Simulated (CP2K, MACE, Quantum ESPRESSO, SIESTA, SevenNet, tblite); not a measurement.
# Twisted blue phosphorene bilayer, 87.80° (52 atoms): one interaction energy, many methods

How much energy holds the two parts of twisted blue phosphorene bilayer, 87.80° (52 atoms) together at one geometry, and how far do cheaper bases, tight binding and learned potentials lie from plane waves?

The results are calculated values.

### 1. Set-up

The cell holds 52 atoms (52 P), with edges of 11.83, 11.83 and 17.96 Å. Recipe: blue phosphorene (a = 3.28 Å) under blue phosphorene (a = 3.28 Å), bilayer, commensurate cell of 13 unit cells a layer, twist 87.80 deg; facing planes 3.48 Å apart; 12 Å of vacuum; layers as built, displaced by a Gaussian of 0.01 Å. Regions: layer 1, 26 atoms; layer 2, 26 atoms.

### 2. The reference input

Quantum ESPRESSO 7.5: Kohn-Sham DFT, PBE+D3(BJ), SSSP efficiency 1.3.0 pseudopotentials, plane waves. Its input, pw.in, for the unchanged cell:

```
&control
  calculation = 'scf'
  pseudo_dir = './pseudo'
  outdir = './tmp'
  disk_io = 'none'
  tprnfor = .true.
/
&system
  ibrav = 0
  nat = 52
  ntyp = 1
  ecutwfc = 45
  ecutrho = 360
  nosym = .true.
  occupations = 'smearing'
  smearing = 'fd'
  degauss = 0.003675
  vdw_corr = 'dft-d3'
  dftd3_version = 4
  dftd3_threebody = .false.
/
&electrons
  conv_thr = 2.6e-07
  electron_maxstep = 100
  mixing_beta = 0.4
  mixing_mode = 'local-TF'
  diagonalization = 'david'
/
ATOMIC_SPECIES
P 30.974 P.upf
CELL_PARAMETERS angstrom
11.82620 0.00000 0.00000
-5.91310 10.24179 0.00000
0.00000 0.00000 17.96000
ATOMIC_POSITIONS crystal
P 0.12820 0.17879 0.40273
P 0.17770 0.05066 0.33442
P 0.20339 0.48531 0.40186
P 0.25737 0.35906 0.33379
[... 46 atom lines left out ...]
P 0.10214 0.35980 0.66577
P 0.05225 0.17991 0.59704
K_POINTS gamma
```

```console
$ OMP_NUM_THREADS=1 mpirun -np 2 pw.x -in pw.in > output.txt
```

Wall time 3.9 min (2 MPI ranks of Arm Neoverse V1, shared host); peak memory 5.3 GiB; 7.8 min of CPU time.

It converged with an r.m.s. force component of 0.14 eV/Å.

### 3. The levels

Every level solves the same cells as single points, and levels with atom-centred bases add cells with ghost atoms. CPU time is summed over a level's finished runs, on a host shared with the other runs, so it is rough; the force column is the median over cells of the r.m.s. difference of force components from the reference.

```
                       level                      basis or training data  k-points  runs finished  CPU time  peak memory (GiB)  force difference (meV/Å)
              QE, PBE+D3(BJ)     plane waves, SSSP efficiency, 45/360 Ry         Γ         7 of 7    48 min                5.3                 reference
CP2K double zeta, PBE+D3(BJ)  DZVP-MOLOPT-SR, GTH-PBE potentials, 350 Ry         Γ         9 of 9         -                  -                        76
             tblite GFN1-xTB  tight binding with its own dispersion term         Γ         7 of 7         -                  -                       958
          MACE MP-0b3 medium          trained on PBE(+U) plane-wave data         -         7 of 7         -                  -                       251
               SevenNet l3i5          trained on PBE(+U) plane-wave data         -         7 of 7         -                  -                       239
```

The reference's own r.m.s. force component runs from 140 to 149 meV/Å over these cells.

### 4. Interaction energy

Whole cell less its two parts, each frozen at its place in the whole and solved in the same cell at the same level, so that each level's energy zero cancels. The face is 121.1 Å²; the nearest atoms of the two parts stand 3.50 Å apart. Counterpoise: each part solved again with the other's basis functions left in place, without its atoms.

```
                       level  interaction (eV)  per area (meV/Å²)  with counterpoise (meV/Å²)  pairwise dispersion term (meV/Å²)  the rest (meV/Å²)  net force on the upper part, outwards (eV/Å)
              QE, PBE+D3(BJ)            -1.819              -15.0                           -                              -19.9                4.9                                          0.16
CP2K double zeta, PBE+D3(BJ)            -2.106              -17.4                       -15.9                              -19.9                2.5                                         -0.24
             tblite GFN1-xTB            -2.705              -22.3                           -                                  -                  -                                         -1.65
          MACE MP-0b3 medium            -2.539              -21.0                           -                                  -                  -                                         -3.00
               SevenNet l3i5             0.280                2.3                           -                                  -                  -                                          1.36
```

The rest is the uncorrected interaction less the dispersion term. Worked for the reference: -9948.7222 eV for the whole, less -4973.4502 and -4973.4527 eV for the parts, leaves -1.8193 eV; over 121.1 Å² that is -15.0 meV/Å², or -0.24 J/m².

### 5. Moving the upper part

The upper part is moved rigidly along the normal; energies are in meV/Å², less that of the unmoved cell at the same level, with no counterpoise.

```
                       level  -0.3 Å  +0.4 Å  +1.2 Å   +3 Å
              QE, PBE+D3(BJ)    2.03    1.21    6.28  11.79
CP2K double zeta, PBE+D3(BJ)    1.03    2.31    8.44  14.28
             tblite GFN1-xTB   -4.00    5.14   12.24  18.54
          MACE MP-0b3 medium   -6.41   10.69   21.91  20.96
               SevenNet l3i5    4.75   -2.28   -2.28  -2.31
```

### 6. Gaps

Highest filled to lowest empty Kohn-Sham level on the runs' k-points, in eV; a dash marks partly filled levels or a spacing under 0.15 eV.

```
                       level  whole  lower part  upper part
              QE, PBE+D3(BJ)   2.02        2.56        2.59
CP2K double zeta, PBE+D3(BJ)   1.98        2.52        2.55
```

### 7. Outcome

With plane waves (PBE+D3(BJ)) the parts bind by 15.0 meV/Å² at this geometry: the dispersion term gives -19.9 and the rest 4.9 meV/Å². The reference's net force on the upper part is 0.16 eV/Å away from the lower one, so its minimum lies at another spacing. CP2K double zeta, PBE+D3(BJ) gives -17.4 meV/Å²; counterpoise takes 1.5 off the binding and leaves -15.9, closer to the reference.

CP2K double zeta, PBE+D3(BJ) shares the reference's dispersion term within 1 meV/Å², so agreement with it tests only the rest. The net force on the upper part has the other sign in CP2K double zeta, PBE+D3(BJ), tblite GFN1-xTB and MACE MP-0b3 medium. The learned potentials give -21.0 (MACE MP-0b3 medium) and 2.3 (SevenNet l3i5) meV/Å². They carry no dispersion term, so the fair yardstick is the reference without it, 4.9 meV/Å². MACE MP-0b3 medium lies over 10 meV/Å² from it. tblite GFN1-xTB gives -22.3 meV/Å², 1.5 times the reference. Among the positions run, the reference is lowest at the unmoved cell; tblite GFN1-xTB at -0.3 Å, MACE MP-0b3 medium at -0.3 Å and SevenNet l3i5 at +3 Å. The gap of the whole cell runs from 1.98 to 2.02 eV over the DFT levels.

**Limits.** The parts are frozen, so their deformation isn't counted. Without counterpoise, atom-centred bases tend to overbind, since each part borrows the other's functions; counterpoise can overcorrect a small basis. The parts also feel their periodic images across the vacuum, and no dipole correction is made. No level relaxed the geometry, so these aren't equilibrium binding energies. The reference samples only Γ, in a cell whose shortest periodic width is 10 Å. The reference isn't exact: its cutoffs and mesh weren't converged further here. The learned potentials mimic data converged in k, so the sampling error of the reference's coarse mesh counts against them here, while programs on the same mesh share it. Where levels are smeared, the DFT runs use Fermi–Dirac occupations at 580 K (0.05 eV), and energies are free energies.

[Logs are printed without paths, hosts, clocks, repeated set-up lines and the standing remarks that a program may print on its own settings, such as how far it seeks lower states.]

[Hosts, paths, dates, database ids (printed as entryN), source tags and the programs' standing remarks are cut or masked in the printed files.]
